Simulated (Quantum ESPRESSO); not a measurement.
# 1T-SnS2, 1 layer: a series in biaxial strain, part 5 of 6

What law, if any, do the results for 1T-SnS2, 1 layer follow against biaxial strain?

Quantum ESPRESSO 7.5; plane-wave DFT, PBE, GBRV ultrasoft pseudopotentials.

So far. Step 6 (Band structure, -4 %): Along this path the valence top lies near Γ and the conduction bottom at M. Step 7 (Relaxation with pw.x, -3 %): The relaxation lowers the energy by 6 meV an atom.

## 9. Relaxing the ions, 3 %

m7.relax.in reads:

```
&control
  prefix = 'm7.relax'
  outdir = './out'
  pseudo_dir = './pseudo'
  nstep = 40
  forc_conv_thr = 0.0003
  calculation = 'relax'
  tstress = .true.
/
&system
  ibrav = 0
  nat = 3
  ntyp = 2
  ecutwfc = 50
  ecutrho = 250
  occupations = 'smearing'
  smearing = 'fd'
  degauss = 0.002
/
&electrons
  conv_thr = 1e-09
  mixing_beta = 0.4
  electron_maxstep = 120
  mixing_mode = 'plain'
/
&ions
/
ATOMIC_SPECIES
  S   32.0600  s_pbe_v1.4.uspp.F.UPF
  Sn  118.7100  sn_pbe_v1.4.uspp.F.UPF
CELL_PARAMETERS angstrom
  3.78911448584000 0.00000000000000 0.00000000000000
  -1.89455724292000 3.28146940272000 0.00000000000000
  0.00000000000000 0.00000000000000 16.81516684300000
ATOMIC_POSITIONS crystal
  S   0.666666666700 0.333333333300 0.411618206600
  Sn  0.000000000000 0.000000000000 0.500000000000
  S   0.333333333300 0.666666666700 0.588381793400
K_POINTS automatic
  12 12 1 0 0 0
```

Command:

```sh
$ OMP_NUM_THREADS=1 mpirun -n 4 pw.x -nk 4 -in m7.relax.in > m7.relax.out
```

Log:

```text
[banner, memory and clock lines left out]
Program PWSCF v.7.5 starts
[...]
Message from routine setup:
[...]
number of electrons       =        26.00
     number of Kohn-Sham states=           17
     kinetic-energy cutoff     =      50.0000  Ry
     charge density cutoff     =     250.0000  Ry
[...]
number of k points=    19  Fermi-Dirac smearing, width (Ry)=  0.0020
[...]
Dense  grid:    93987 G-vectors     FFT dimensions: (  40,  40, 160)
[...]
negative rho (up, down):  1.360E-04 0.000E+00
     Starting wfcs are   17 randomized atomic wfcs
[...]
negative rho (up, down):  4.944E-05 0.000E+00
[...]
estimated scf accuracy    <       0.55575135 Ry
[...]
negative rho (up, down):  1.003E-04 0.000E+00
[...]
estimated scf accuracy    <       0.08289067 Ry
[...]
negative rho (up, down):  1.587E-04 0.000E+00
[...]
estimated scf accuracy    <       0.00892429 Ry
[...]
negative rho (up, down):  2.032E-04 0.000E+00
[...]
estimated scf accuracy    <       0.00177347 Ry
[...]
negative rho (up, down):  2.210E-04 0.000E+00
[...]
estimated scf accuracy    <       0.00037921 Ry
[...]
negative rho (up, down):  2.296E-04 0.000E+00
[...]
estimated scf accuracy    <       0.00003401 Ry
[...]
negative rho (up, down):  2.320E-04 0.000E+00
[...]
estimated scf accuracy    <       0.00002892 Ry
[...]
negative rho (up, down):  2.335E-04 0.000E+00
[...]
estimated scf accuracy    <       0.00000045 Ry
[...]
negative rho (up, down):  2.342E-04 0.000E+00
[...]
estimated scf accuracy    <       0.00000015 Ry
[...]
negative rho (up, down):  2.347E-04 0.000E+00
[...]
estimated scf accuracy    <       0.00000012 Ry
[...]
negative rho (up, down):  2.350E-04 0.000E+00
[...]
estimated scf accuracy    <          1.8E-09 Ry
[...]
negative rho (up, down):  2.354E-04 0.000E+00
[...]
the Fermi energy is    -1.8497 ev
!    total energy              =    -207.52044878 Ry
     estimated scf accuracy    <          4.3E-10 Ry
     smearing contrib. (-TS)   =      -0.00000000 Ry
     internal energy E=F+TS    =    -207.52044878 Ry
[...]
one-electron contribution =    -653.96824774 Ry
     hartree contribution      =     333.58767192 Ry
     xc contribution           =     -59.82903616 Ry
     ewald contribution        =     172.68916320 Ry
     convergence has been achieved in  12 iterations
     negative rho (up, down):  2.354E-04 0.000E+00
[...]
Total force =     0.019142     Total SCF correction =     0.000047
[...]
negative rho (up, down):  2.354E-04 0.000E+00
[...]
negative rho (up, down):  2.366E-04 0.000E+00
[...]
negative rho (up, down):  2.362E-04 0.000E+00
[...]
estimated scf accuracy    <       0.00000776 Ry
[...]
negative rho (up, down):  2.360E-04 0.000E+00
[...]
estimated scf accuracy    <       0.00000148 Ry
[...]
negative rho (up, down):  2.359E-04 0.000E+00
[...]
estimated scf accuracy    <       0.00000023 Ry
[...]
negative rho (up, down):  2.358E-04 0.000E+00
[...]
estimated scf accuracy    <       0.00000003 Ry
[...]
negative rho (up, down):  2.358E-04 0.000E+00
[...]
estimated scf accuracy    <          2.5E-09 Ry
[...]
negative rho (up, down):  2.357E-04 0.000E+00
[...]
the Fermi energy is    -1.8383 ev
!    total energy              =    -207.52078114 Ry
     estimated scf accuracy    <          1.5E-10 Ry
     smearing contrib. (-TS)   =      -0.00000000 Ry
     internal energy E=F+TS    =    -207.52078114 Ry
[...]
one-electron contribution =    -655.17727824 Ry
     hartree contribution      =     334.18991415 Ry
     xc contribution           =     -59.83585706 Ry
     ewald contribution        =     173.30244001 Ry
     convergence has been achieved in   6 iterations
     negative rho (up, down):  2.357E-04 0.000E+00
[...]
Total force =     0.015578     Total SCF correction =     0.000016
[...]
negative rho (up, down):  2.357E-04 0.000E+00
[...]
WARNING: bfgs curvature condition failed, Theta= 0.983
[...]
negative rho (up, down):  2.370E-04 0.000E+00
[...]
negative rho (up, down):  2.366E-04 0.000E+00
[...]
estimated scf accuracy    <       0.00000925 Ry
[...]
negative rho (up, down):  2.363E-04 0.000E+00
[...]
estimated scf accuracy    <       0.00000178 Ry
[...]
negative rho (up, down):  2.362E-04 0.000E+00
[...]
estimated scf accuracy    <       0.00000025 Ry
[...]
negative rho (up, down):  2.361E-04 0.000E+00
[...]
estimated scf accuracy    <       0.00000003 Ry
[...]
negative rho (up, down):  2.360E-04 0.000E+00
[...]
estimated scf accuracy    <          2.7E-09 Ry
[...]
negative rho (up, down):  2.360E-04 0.000E+00
[...]
estimated scf accuracy    <          2.4E-10 Ry
[...]
negative rho (up, down):  2.360E-04 0.000E+00
[...]
estimated scf accuracy    <          4.1E-11 Ry
[...]
negative rho (up, down):  2.360E-04 0.000E+00
[...]
the Fermi energy is    -1.8260 ev
!    total energy              =    -207.52106766 Ry
     estimated scf accuracy    <          2.0E-11 Ry
     smearing contrib. (-TS)   =      -0.00000000 Ry
     internal energy E=F+TS    =    -207.52106766 Ry
[...]
one-electron contribution =    -656.50622349 Ry
     hartree contribution      =     334.85166664 Ry
     xc contribution           =     -59.84336499 Ry
     ewald contribution        =     173.97685418 Ry
     convergence has been achieved in   8 iterations
     negative rho (up, down):  2.360E-04 0.000E+00
[...]
Total force =     0.011628     Total SCF correction =     0.000012
[...]
negative rho (up, down):  2.360E-04 0.000E+00
[...]
negative rho (up, down):  2.379E-04 0.000E+00
[...]
negative rho (up, down):  2.373E-04 0.000E+00
[...]
estimated scf accuracy    <       0.00002089 Ry
[...]
negative rho (up, down):  2.369E-04 0.000E+00
[...]
estimated scf accuracy    <       0.00000401 Ry
[...]
negative rho (up, down):  2.366E-04 0.000E+00
[...]
estimated scf accuracy    <       0.00000058 Ry
[...]
negative rho (up, down):  2.365E-04 0.000E+00
[...]
estimated scf accuracy    <       0.00000007 Ry
[...]
negative rho (up, down):  2.365E-04 0.000E+00
[...]
estimated scf accuracy    <          6.9E-09 Ry
[...]
negative rho (up, down):  2.364E-04 0.000E+00
[...]
estimated scf accuracy    <          2.0E-10 Ry
[...]
negative rho (up, down):  2.364E-04 0.000E+00
[...]
the Fermi energy is    -1.8081 ev
!    total energy              =    -207.52134070 Ry
     estimated scf accuracy    <          2.5E-11 Ry
     smearing contrib. (-TS)   =      -0.00000000 Ry
     internal energy E=F+TS    =    -207.52134070 Ry
[...]
one-electron contribution =    -658.49849226 Ry
     hartree contribution      =     335.84377880 Ry
     xc contribution           =     -59.85468966 Ry
     ewald contribution        =     174.98806242 Ry
     convergence has been achieved in   7 iterations
     negative rho (up, down):  2.364E-04 0.000E+00
[...]
Total force =     0.005653     Total SCF correction =     0.000008
[...]
negative rho (up, down):  2.364E-04 0.000E+00
[...]
negative rho (up, down):  2.382E-04 0.000E+00
[...]
negative rho (up, down):  2.376E-04 0.000E+00
[...]
estimated scf accuracy    <       0.00001883 Ry
[...]
negative rho (up, down):  2.372E-04 0.000E+00
[...]
estimated scf accuracy    <       0.00000359 Ry
[...]
negative rho (up, down):  2.371E-04 0.000E+00
[...]
estimated scf accuracy    <       0.00000053 Ry
[...]
negative rho (up, down):  2.369E-04 0.000E+00
[...]
estimated scf accuracy    <       0.00000006 Ry
[...]
negative rho (up, down):  2.369E-04 0.000E+00
[...]
estimated scf accuracy    <          6.1E-09 Ry
[...]
negative rho (up, down):  2.369E-04 0.000E+00
[...]
estimated scf accuracy    <          1.7E-10 Ry
[...]
negative rho (up, down):  2.369E-04 0.000E+00
[...]
the Fermi energy is    -1.7920 ev
!    total energy              =    -207.52142483 Ry
     estimated scf accuracy    <          2.7E-11 Ry
     smearing contrib. (-TS)   =      -0.00000000 Ry
     internal energy E=F+TS    =    -207.52142483 Ry
[...]
one-electron contribution =    -660.38222686 Ry
     hartree contribution      =     336.78193078 Ry
     xc contribution           =     -59.86546501 Ry
     ewald contribution        =     175.94433626 Ry
     convergence has been achieved in   7 iterations
     negative rho (up, down):  2.369E-04 0.000E+00
[...]
Total force =     0.000028     Total SCF correction =     0.000008
[...]
negative rho (up, down):  2.369E-04 0.000E+00
[...]
```

Elapsed: 1.7 min, on 4 MPI ranks of Intel Xeon at 2.70GHz, shared host; peak memory 0.72 GiB; 6.8 min of CPU time.

The steps of the relaxation:

```csv
step,energy less that of the first step (eV),largest force (eV/Å)
1,0.0000,0.3480
2,-0.0045,0.2832
3,-0.0084,0.2114
4,-0.0121,0.1028
5,-0.0133,0.0005
```

The atoms that moved most (Å):

```csv
atom,dx,dy,dz,length
S1,0.000,0.000,0.038,0.038
S3,0.000,0.000,-0.038,0.038
```

The relaxed structure:

```
CELL_PARAMETERS angstrom
3.78911 0.00000 0.00000
-1.89456 3.28147 0.00000
0.00000 0.00000 16.81517
ATOMIC_POSITIONS crystal
S 0.66667 0.33333 0.41388
Sn 0.00000 0.00000 0.50000
S 0.33333 0.66667 0.58612
```

The relaxation lowers the energy by 4 meV an atom.

Numbers from this step:

* free energy: -2823.4728 eV
* Fermi energy: -1.792 eV

## 10. SCF with pw.x, 3 %

m7.scf.in reads:

```
&control
  prefix = 'm7.scf'
  outdir = './out'
  pseudo_dir = './pseudo'
  calculation = 'scf'
  tprnfor = .true.
/
&system
  ibrav = 0
  nat = 3
  ntyp = 2
  ecutwfc = 40
  ecutrho = 200
  occupations = 'smearing'
  smearing = 'fd'
  degauss = 0.002
  nbnd = 17
/
&electrons
  conv_thr = 1e-09
  mixing_beta = 0.4
  electron_maxstep = 120
  mixing_mode = 'plain'
/
ATOMIC_SPECIES
  S   32.0600  s_pbe_v1.4.uspp.F.UPF
  Sn  118.7100  sn_pbe_v1.4.uspp.F.UPF
CELL_PARAMETERS angstrom
  3.78911448584000 0.00000000000000 0.00000000000000
  -1.89455724292000 3.28146940272000 0.00000000000000
  0.00000000000000 0.00000000000000 16.81516684300000
ATOMIC_POSITIONS crystal
  S   0.666666666700 0.333333333300 0.413880531000
  Sn  0.000000000000 0.000000000000 0.500000000000
  S   0.333333333300 0.666666666700 0.586119469000
K_POINTS automatic
  12 12 1 0 0 0
```

Command:

```sh
$ OMP_NUM_THREADS=1 mpirun -n 4 pw.x -nk 4 -in m7.scf.in > m7.scf.out
```

Log:

```text
[banner, memory and clock lines left out]
Program PWSCF v.7.5 starts
[...]
Message from routine setup:
[...]
number of electrons       =        26.00
     number of Kohn-Sham states=           17
     kinetic-energy cutoff     =      40.0000  Ry
     charge density cutoff     =     200.0000  Ry
[...]
number of k points=    19  Fermi-Dirac smearing, width (Ry)=  0.0020
[...]
Dense  grid:    67313 G-vectors     FFT dimensions: (  36,  36, 144)
[...]
negative rho (up, down):  1.485E-04 0.000E+00
     Starting wfcs are   17 randomized atomic wfcs
[...]
negative rho (up, down):  3.493E-06 0.000E+00
[...]
estimated scf accuracy    <       0.56282247 Ry
[...]
negative rho (up, down):  3.938E-07 0.000E+00
[...]
estimated scf accuracy    <       0.07663476 Ry
[...]
negative rho (up, down):  7.133E-07 0.000E+00
[...]
estimated scf accuracy    <       0.00826869 Ry
[...]
negative rho (up, down):  2.115E-05 0.000E+00
[...]
estimated scf accuracy    <       0.00169985 Ry
[...]
negative rho (up, down):  2.695E-05 0.000E+00
[...]
estimated scf accuracy    <       0.00030164 Ry
[...]
negative rho (up, down):  3.147E-05 0.000E+00
[...]
estimated scf accuracy    <       0.00001705 Ry
[...]
negative rho (up, down):  3.330E-05 0.000E+00
[...]
estimated scf accuracy    <       0.00001454 Ry
[...]
negative rho (up, down):  3.479E-05 0.000E+00
[...]
estimated scf accuracy    <       0.00000053 Ry
[...]
negative rho (up, down):  3.566E-05 0.000E+00
[...]
estimated scf accuracy    <       0.00000005 Ry
[...]
negative rho (up, down):  3.628E-05 0.000E+00
[...]
estimated scf accuracy    <       0.00000005 Ry
[...]
negative rho (up, down):  3.665E-05 0.000E+00
[...]
estimated scf accuracy    <          3.2E-09 Ry
[...]
negative rho (up, down):  3.723E-05 0.000E+00
[...]
the Fermi energy is    -1.7893 ev
!    total energy              =    -207.51502970 Ry
     estimated scf accuracy    <          5.2E-11 Ry
     smearing contrib. (-TS)   =      -0.00000000 Ry
     internal energy E=F+TS    =    -207.51502970 Ry
[...]
one-electron contribution =    -660.37839096 Ry
     hartree contribution      =     336.78575450 Ry
     xc contribution           =     -59.86672951 Ry
     ewald contribution        =     175.94433626 Ry
     convergence has been achieved in  12 iterations
     negative rho (up, down):  3.723E-05 0.000E+00
[...]
Total force =     0.000073     Total SCF correction =     0.000018
[...]
```

The job ended after 19 s (4 MPI ranks; peak memory 0.51 GiB).

Numbers from this step:

```
free energy                          : -2823.3858 eV
Fermi energy                         : -1.789 eV
valence top, on the run's zero       : -2.671 eV
conduction bottom, on the run's zero : -1.067 eV
gap by band count                    : 1.604 eV
```

(Part 5 of 6 ends here.)

[Logs are printed without paths, hosts, clocks, repeated set-up lines and the standing remarks that a program may print on its own settings, such as how far it seeks lower states.]

[Hosts, paths, dates, database ids (printed as entryN), source tags and the programs' standing remarks are cut or masked in the printed files.]

[Maps of the electrostatic potential energy from the unnamed code leave out the sawtooth potential of an applied field or a dipole correction, so their vacuum need not be flat; planar profiles and work functions include it.]
